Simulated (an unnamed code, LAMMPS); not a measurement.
# Liquid sulfolane at 280 K (120 atoms): cost and accuracy of settings, part 2 of 4

One fixed geometry of liquid sulfolane at 280 K (120 atoms) is solved on a ladder of settings. A setting counts as converged where the r.m.s. difference of forces stays under 1 % of the r.m.s. force.

unnamed code; Kohn-Sham DFT, PBE+D4, PAW (set soft_2), plane waves.

The cell: 16 O, 8 S, 32 C and 64 H. The network of contacts between molecules at the start is that of the classical potential that made the cell. The density was typed from a rule of thumb and may lie off the real one at this temperature. Sampling is at Γ alone, for a cell whose shortest periodic width is 11 Å.

So far. Step 4 (Cutoff 300 eV): Forces differ from the reference by 69 meV/Å r.m.s., 8.3 % of their size, far over a tolerance of 1 %; the energy by +112 meV/atom, the pressure by +0.33 GPa and the gap by -0.012 eV. The setting is coarser than the default on purpose.

## 5. Support functions low

With localised support functions most steps grow linearly with size, though the diagonalisation grows faster unless the density matrix is cut; this run measures error and cost at this size.

This step: Kohn-Sham DFT, PBE+D4, PAW (set soft_2), localised support functions (low) (unnamed code).

Input file input.yaml:

```yaml
crystal:
  lattice:
    - [10.82057, 0.0, 0.0]
    - [0.0, 10.82057, 0.0]
    - [0.0, 0.0, 10.82057]
  atoms:
    [... the 120 atom lines of step 3 ...]
kpoints:
  mp_grid: { grid: [1, 1, 1] }
hamiltonian:
  xc: pbe
  dispersion: d4
scf:
  occupations: { method: fermi_dirac, width: 0.05 }
  eigensolver: { kind: { support_functions: { accuracy: low } } }
  max_iter: 150
output:
  forces: true
  stress: true
  populations: true
  dos:
    method: { smearing: { sigma: 0.1 } }
    de: 0.1
    projected: { site_lists: { C: [C], H: [H], O: [O], S: [S] } }
  eigenvalues: true
```

Run with:

```bash
dft run input.yaml --threads 4 --pin off --max-ram 8192MiB --backend cpu --events-out ev --progress --plain --runs-dir out
```

What it wrote:

```text
Warning: scf.eigensolver.kind.support_functions: disabling space-group detection — the functions' gradient is summed over unrotated k-points, so no spatial operation reduces the k-mesh or symmetrises the density; time reversal is kept, so that k and −k are solved as one point where they differ and the mesh holds both, and exact exchange and, on two spinor components, a DFT+U term hold to it where the run has them: [...]
settings of this run that can trade accuracy for cost: scf.eigensolver.kind.support_functions; scf.eigensolver.kind.support_functions.accuracy: low [...]
[...]
Crystal: 120 atoms, lattice volume = 1266.924 Å³
Basis set: ecut = 420 eV, 24837 PW (Γ), exchange–correlation on 150×150×150 points (8 copies of the dense FFT grid, shifted against one another)
Bands: 202, of which v1, the nominal top of the filled ones, is band 168 counted from 1 (167 counted from 0)
Symmetry: 1 space group operations
k-points: 1
[...]
SCF iter   1: F=—  HF=-25394.643508 eV  |F-HF|=—  |Δ(HF+E_count)|=         —  Δρ=1.24e-1  dr2=2.62e2  ethr=1.00e-1
[...]
SCF iter  10: F=—  HF=-25345.152759 eV  |F-HF|=—  |Δ(HF+E_count)|=   3.70e-3  Δρ=1.23e-4  dr2=2.06e-4  ethr=2.06e-7  κ⁻¹=2.9e-5(r=7)
SCF iter  11: F=-25345.157220 eV  HF=-25345.157215 eV  |F-HF|=4.15e-6  |Δ(HF+E_count)|=   4.46e-3  Δρ=3.43e-5  dr2=2.22e-5  ethr=6.13e-8
SCF 1 converged in 11 iterations: F = -25345.177071 eV  dr2 = 2.22e-5
[...]
output.dos: on the support functions the solved levels are converged up to 4.231 eV from the Fermi level, so that the curves end at 3.606 eV, below the run's highest bands: a larger scf.n_extra_bands or scf.max_iter (beside forces or a stress its default or more) can extend them
SCF converged after 11 iterations
Stability not checked: this state was not tested for a lower state beside it, because the mixer in use, unlike msr1, does not test its closes by its own steps (another_mixer; see scf.mixing.algorithm and scf.lower_state_search)
Free energy (F): -25345.177071 eV
[...]
Internal energy: -25345.177071 eV  (E = F + TS)
E sigma→0 (E₀):  -25345.177071 eV
Fermi energy:    2.076544 eV
[...]
Σ components = -25345.177071   (vs F -25345.177071, Δ=0.00e0)
--- Forces (eV/Å), atoms counted from 1 ---
  atom   1  O      1.51799962    -2.02338163    -0.27879305
  atom   2  S     -1.87413923     2.63025097     0.50970714
  atom   3  O      1.07007222     0.08101193    -0.68574419
  atom   4  C     -1.61729028     0.46763545    -0.01474774
[...]
atom 120  H     -0.35208123    -0.69303200     0.21578291
  max |Σ_I F_I| component: 3.10e-3 eV/Å
--- Stress (GPa, compression-positive) ---
        1.119331      -0.913656      -0.394290
       -0.913653       2.761651      -0.171813
       -0.394288      -0.171814       2.119049
  P = ⅓ Tr σ = 2.0000 GPa (20.000 kbar)
--- Band table (eV) ---
[...]
--- Löwdin populations: 120 sites ---
  site symbol       q [e]
     0      O      6.7429
     1      S      3.9562
     2      O      6.7482
[...]
119      H      0.7885
  spilling = 0.018290 (of n_electrons = 336.000000)
[...]
```

Run time: 80 s. Hardware: 4 threads of Arm Neoverse V2, shared host; peak memory 2.2 GiB.

The program notes that the band table was not solved further than the SCF left it and it switched symmetry off.

Keys that differ from the reference: support_functions.accuracy = "low" and scf.max_iter = 150.

Forces differ from the reference by 5.5 meV/Å r.m.s., 0.66 % of their size, within a tolerance of 1 %; the energy by -3.7 meV/atom and the pressure by -0.027 GPa. It took 80 s and 11 cycles; the reference's time can't be set against it, since the two runs asked for unlike analyses.

## 6. Functional PBE0+D4

PBE0 mixes in a quarter of exact exchange at all ranges. Besides, the parameters of the dispersion term change with the functional.

This step: Kohn-Sham DFT, PBE0+D4, PAW (set soft_2), plane waves (unnamed code).

input.yaml, the sections that differ from step 5:

```yaml
hamiltonian:
  xc: pbe0
  dispersion: d4
scf:
  occupations: { method: fermi_dirac, width: 0.05 }
output:
  forces: true
  stress: true
  populations: intrinsic
  dos:
    method: { smearing: { sigma: 0.08 } }
    de: 0.1
    projected: { site_lists: { C: [C], H: [H], O: [O], S: [S] } }
  eigenvalues: true
# crystal, kpoints: as in step 5
```

What it wrote:

```text
Warning: output.stress: scf.convergence.dr2_threshold = 1e-7 eV (the SCF's general default) is looser than the 1.6e-9 eV advised for a printed stress (1e-10 eV for each atom of the cell: 120, of which 16 are counted). What an SCF threshold leaves in a stress goes as its square root, and in the free energy as the threshold itself, and one threshold admits the most on a small cell: [...]
Warning: output.stress: scf.exx.energy_threshold = 1e-6 eV is looser than the 1.6e-7 eV advised for a stress under a hybrid functional (1e-8 eV for each atom of the cell: 120, of which 16 are counted). Every SCF of the exchange loop can meet its threshold on dr2 while the loop round them stops early: [...]
[...]
Crystal: 120 atoms, lattice volume = 1266.924 Å³
Basis set: ecut = 420 eV, 24837 PW (Γ), exchange–correlation on 150×150×150 points (8 copies of the dense FFT grid, shifted against one another)
Bands: 288, of which v1, the nominal top of the filled ones, is band 168 counted from 1 (167 counted from 0)
Symmetry: 1 space group operations
[...]
k-points: 1
[...]
SCF iter   1: F=—  HF=-25344.380843 eV  |F-HF|=—  |Δ(HF+E_count)|=         —  Δρ=7.27e-3  dr2=7.89e-1  ethr=1.77e-3  ⟨swp⟩=12.0  Hψ=1547  notcnv=0
[...]
SCF iter   4: F=—  HF=-25344.178390 eV  |F-HF|=—  |Δ(HF+E_count)|=   1.54e-2  Δρ=6.45e-4  dr2=4.94e-3  ethr=6.26e-6  ⟨swp⟩=4.0  Hψ=572  notcnv=0  defer=3
SCF iter   5: F=-25344.177960 eV  HF=-25344.178306 eV  |F-HF|=3.46e-4  |Δ(HF+E_count)|=   8.48e-5  Δρ=2.53e-4  dr2=6.74e-4  ethr=1.47e-6  ⟨swp⟩=5.0  Hψ=504  notcnv=0
SCF 1 stopped early in 5 iterations: F = -25344.177960 eV  dr2 = 6.74e-4
[...]
Exchange kernel: α = 0.2500, full range, Wigner–Seitz truncation, v(0) = 4012.7597 eV·Å³, q-mesh 1×1×1, nearest image of the exchange supercell L = 10.82 Å, pair-density grid 54×54×54, without the augmentation charges, whose exchange is taken in its separable form (sized by the pseudopotential files, 75×75×75 at the most)
Frozen-core exchange: fock
SCF iter   1: F=—  HF=-25353.191392 eV  |F-HF|=—  |Δ(HF+E_count)|=         —  Δρ=6.30e-3  dr2=4.59e-1  ethr=2.00e-6  ⟨swp⟩=18.0  Hψ=1739  notcnv=0
[...]
SCF iter   5: F=—  HF=-25353.175830 eV  |F-HF|=—  |Δ(HF+E_count)|=   2.57e-3  Δρ=3.16e-4  dr2=1.19e-3  ethr=3.85e-7  ⟨swp⟩=4.0  Hψ=610  notcnv=0
SCF iter   6: F=-25353.175492 eV  HF=-25353.175518 eV  |F-HF|=2.64e-5  |Δ(HF+E_count)|=   3.12e-4  Δρ=6.27e-5  dr2=5.09e-5  ethr=3.26e-7  ⟨swp⟩=3.0  Hψ=503  notcnv=0
SCF 2 stopped early in 6 iterations: F = -25353.175492 eV  dr2 = 5.09e-5
  Residual-converged pass: ⟨swp⟩=4.0  Hψ=767  notcnv=0  max |occ|·‖R‖ = 5.6e-6 eV (tolerance 6.7e-6 eV)  dr2=5.30e-5  dr2_onsite=2.02e-6  max |Δocc| = 0.0e0
[...]
hybrid outer 1: dexx = +1.483e-1 eV, tail = 1.71e-4 eV
[...]
Frozen-core exchange: fock
SCF iter   1: F=—  HF=-25353.174796 eV  |F-HF|=—  |Δ(HF+E_count)|=         —  Δρ=6.68e-5  dr2=4.80e-5  ethr=2.55e-7  ⟨swp⟩=14.0  Hψ=1042  notcnv=0
[...]
SCF iter   5: F=—  HF=-25353.174788 eV  |F-HF|=—  |Δ(HF+E_count)|=   1.67e-7  Δρ=2.55e-6  dr2=6.60e-8  ethr=1.02e-11  ⟨swp⟩=11.0  Hψ=875  notcnv=0  defer=6
SCF iter   6: F=-25353.174788 eV  HF=-25353.174788 eV  |F-HF|=4.49e-9  |Δ(HF+E_count)|=   1.59e-8  Δρ=6.44e-7  dr2=6.57e-9  ethr=1.02e-11  ⟨swp⟩=6.0  Hψ=534  notcnv=0  defer=1
SCF 3 converged in 6 iterations: F = -25353.174788 eV  dr2 = 6.57e-9
[...]
hybrid outer 2: dexx = +6.090e-6 eV, tail = 2.65e-8 eV, Δε = 9.01e-4 eV (about 1.28e-5 eV left of the loop's levels), ΔF = 9.05e-3 eV/Å (tail 5.11e-4)
hybrid SCF converged: 2 outer / 12 inner (+5 warm-up), last move |dexx| = 6.09e-6 eV, tail = 2.65e-8 eV
[...]
Free energy (F): -25353.174788 eV
Frozen-core exchange: fock
[...]
Internal energy: -25353.174788 eV  (E = F + TS)
E sigma→0 (E₀):  -25353.174788 eV
Fermi energy:    1.749048 eV
[...]
Σ components = -25353.174788   (vs F -25353.174788, Δ=-3.64e-12)
--- Forces (eV/Å), atoms counted from 1 ---
  atom   1  O      0.66955380    -1.21663891     0.06930623
  atom   2  S     -1.81938737     2.28848309     0.61944161
  atom   3  O      1.91214512     0.24680577    -1.50323400
  atom   4  C     -1.80395293     0.30828531    -0.02863715
[...]
atom 120  H     -0.50537227    -0.88495732     0.30641263
  max |Σ_I F_I| component: 2.44e-4 eV/Å
--- Stress (GPa, compression-positive) ---
       -1.878458      -1.099858      -0.208388
       -1.099858      -0.243672      -0.015539
       -0.208387      -0.015538      -0.846672
  P = ⅓ Tr σ = -0.9896 GPa (-9.896 kbar)
--- Band table (eV) ---
[...]
--- intrinsic populations: 120 sites ---
  site symbol       q [e]
     0      O      6.9396
     1      S      3.9587
     2      O      6.9341
[...]
119      H      0.8000
  spilling = -0.000000 (of n_electrons = 336.000000)
```

Run time: 2.7 min. Hardware: 4 threads; peak memory 3 GiB; 10 min of CPU time.

The program notes that the exchange threshold is loose for the stress and the SCF threshold is loose for the stress.

Forces differ from the reference by 287 meV/Å r.m.s., 34 % of their size; the pressure by -3.0 GPa and the gap by +2.2 eV. It took 2.7 min and 17 cycles; the reference's time can't be set against it, since the two runs asked for unlike analyses.

## 7. R2SCAN+rVV10 (500 eV)

The model changes to r2SCAN+rVV10: the semilocal functional is swapped along with the treatment of dispersion, so the differences belong to both. Besides, the cutoff goes from 420 to 500 eV.

This step: Kohn-Sham DFT, r2SCAN+rVV10, PAW (set soft_2), plane waves (unnamed code).

input.yaml, as its differences from that of step 6:

```diff
@@ -10,4 +10,4 @@
 hamiltonian:
-  xc: pbe0
-  dispersion: d4
+  xc: r2scan
+  dispersion: rvv10
 scf:
@@ -19,3 +19,3 @@
   dos:
-    method: { smearing: { sigma: 0.08 } }
+    method: { smearing: { sigma: 0.1 } }
     de: 0.1
```

What it wrote:

```text
[...]
Crystal: 120 atoms, lattice volume = 1266.924 Å³
Basis set: ecut = 500 eV, 32231 PW (Γ), exchange–correlation on 360×360×360 points (64 copies of the dense FFT grid, shifted against one another)
Bands: 288, of which v1, the nominal top of the filled ones, is band 168 counted from 1 (167 counted from 0)
Symmetry: 1 space group operations
[...]
k-points: 1
[...]
rVV10 density: all electrons in the spheres
[...]
SCF iter   1: F=—  HF=-25396.776419 eV  |F-HF|=—  |Δ(HF+E_count)|=         —  Δρ=1.06e-2  dr2=1.83e0  dr2_τ=9.58e0  ethr=1.77e-3  ⟨swp⟩=7.0  Hψ=1403  notcnv=0  defer=47
[...]
SCF iter  10: F=—  HF=-25395.321135 eV  |F-HF|=—  |Δ(HF+E_count)|=   9.07e-8  Δρ=3.03e-6  dr2=1.05e-7  dr2_τ=1.46e-8  ethr=2.01e-10  ⟨swp⟩=2.0  Hψ=342  notcnv=0  defer=112
SCF iter  11: F=-25395.321135 eV  HF=-25395.321135 eV  |F-HF|=1.02e-8  |Δ(HF+E_count)|=   5.52e-8  Δρ=8.98e-7  dr2=1.14e-8  dr2_τ=1.30e-9  ethr=2.98e-11  ⟨swp⟩=15.0  Hψ=1795  notcnv=0
SCF 1 converged in 11 iterations: F = -25395.321135 eV  dr2 = 1.14e-8
[...]
SCF converged after 11 iterations
Free energy (F): -25395.321135 eV
[...]
Internal energy: -25395.321135 eV  (E = F + TS)
E sigma→0 (E₀):  -25395.321135 eV
Fermi energy:    1.924439 eV
[...]
Σ components = -25395.321135   (vs F -25395.321135, Δ=0.00e0)
--- Forces (eV/Å), atoms counted from 1 ---
  atom   1  O      1.00926663    -1.53090997    -0.07157073
  atom   2  S     -1.82637793     2.30870879     0.61355141
  atom   3  O      1.53941944     0.18971880    -1.14260921
  atom   4  C     -1.66653894     0.41611941     0.09265210
[...]
atom 120  H     -0.43534438    -0.81497123     0.26586749
  max |Σ_I F_I| component: 3.43e-5 eV/Å
--- Stress (GPa, compression-positive) ---
       -0.792007      -1.070041      -0.278398
       -1.070040       0.861885      -0.059392
       -0.278398      -0.059392       0.186839
  P = ⅓ Tr σ = 0.0856 GPa (0.856 kbar)
--- Band table (eV) ---
[...]
--- intrinsic populations: 120 sites ---
  site symbol       q [e]
     0      O      6.9253
     1      S      3.9741
     2      O      6.9198
[...]
119      H      0.8042
  spilling = -0.000000 (of n_electrons = 336.000000)
```

Run time: 1.9 min. Hardware: 4 threads; peak memory 4.1 GiB.

Keys that differ from the reference: hamiltonian.dispersion = "rvv10" and hamiltonian.xc = "r2scan".

Forces differ from the reference by 182 meV/Å r.m.s., 22 % of their size; the pressure by -1.9 GPa and the gap by +0.38 eV. It took 1.9 min and 11 cycles; the reference's time can't be set against it, since the two runs asked for unlike analyses.

## 8. Functional BLYP+D4

BLYP pairs Becke exchange with LYP correlation, a common choice for molecules and liquids; it tends to underbind solids. Besides, the parameters of the dispersion term change with the functional.

This step: Kohn-Sham DFT, BLYP+D4, PAW (set soft_2), plane waves (unnamed code).

input.yaml, the sections that differ from step 7:

```yaml
hamiltonian:
  xc: blyp
  dispersion: d4
output:
  forces: true
  stress: true
  populations: true
  dos:
    method: { smearing: { sigma: 0.08 } }
    de: 0.1
    projected: { site_lists: { C: [C], H: [H], O: [O], S: [S] } }
  eigenvalues: true
# crystal, kpoints, scf: as in step 7
```

What it wrote:

```text
[...]
Crystal: 120 atoms, lattice volume = 1266.924 Å³
Basis set: ecut = 420 eV, 24837 PW (Γ), exchange–correlation on 150×150×150 points (8 copies of the dense FFT grid, shifted against one another)
Bands: 288, of which v1, the nominal top of the filled ones, is band 168 counted from 1 (167 counted from 0)
Symmetry: 1 space group operations
[...]
k-points: 1
[...]
SCF iter   1: F=—  HF=-27457.628481 eV  |F-HF|=—  |Δ(HF+E_count)|=         —  Δρ=1.11e-1  dr2=5.80e1  ethr=1.77e-3  ⟨swp⟩=22.0  Hψ=3932  notcnv=0  defer=90
[...]
SCF iter  13: F=—  HF=-25440.670463 eV  |F-HF|=—  |Δ(HF+E_count)|=   1.91e-8  Δρ=4.34e-6  dr2=2.34e-7  ethr=3.04e-10  ⟨swp⟩=2.0  Hψ=342  notcnv=0  defer=114
SCF iter  14: F=-25440.670463 eV  HF=-25440.670463 eV  |F-HF|=5.28e-10  |Δ(HF+E_count)|=   1.08e-8  Δρ=1.19e-6  dr2=1.96e-8  ethr=2.98e-11  ⟨swp⟩=16.0  Hψ=2284  notcnv=0
SCF 1 converged in 14 iterations: F = -25440.670463 eV  dr2 = 1.96e-8
[...]
SCF converged after 14 iterations
Free energy (F): -25440.670463 eV
[...]
Internal energy: -25440.670463 eV  (E = F + TS)
E sigma→0 (E₀):  -25440.670463 eV
Fermi energy:    2.277068 eV
[...]
Σ components = -25440.670463   (vs F -25440.670463, Δ=0.00e0)
--- Forces (eV/Å), atoms counted from 1 ---
  atom   1  O      1.65420599    -2.17661665    -0.32570071
  atom   2  S     -1.82895294     2.45473320     0.58294799
  atom   3  O      0.88069251     0.04423811    -0.49299400
  atom   4  C     -1.37922313     0.62529029     0.32047239
[...]
atom 120  H     -0.39457341    -0.76801906     0.27509901
  max |Σ_I F_I| component: 7.59e-5 eV/Å
--- Stress (GPa, compression-positive) ---
        1.494141      -1.033877      -0.367072
       -1.033876       3.154360      -0.048569
       -0.367073      -0.048569       2.349436
  P = ⅓ Tr σ = 2.3326 GPa (23.326 kbar)
--- Band table (eV) ---
[...]
--- Löwdin populations: 120 sites ---
  site symbol       q [e]
     0      O      6.7553
     1      S      3.9384
     2      O      6.7599
[...]
119      H      0.7950
  spilling = 0.018561 (of n_electrons = 336.000000)
```

Wall time 20 s (4 threads); peak memory 1.4 GiB.

Forces differ from the reference by 147 meV/Å r.m.s., 18 % of their size; the pressure by +0.31 GPa and the gap by +0.038 eV.

(Part 2 of 4 ends here.)

[Logs are printed without paths, hosts, clocks, repeated set-up lines and the standing remarks that a program may print on its own settings, such as how far it seeks lower states.]

[Hosts, paths, dates, database ids (printed as entryN), source tags and the programs' standing remarks are cut or masked in the printed files.]
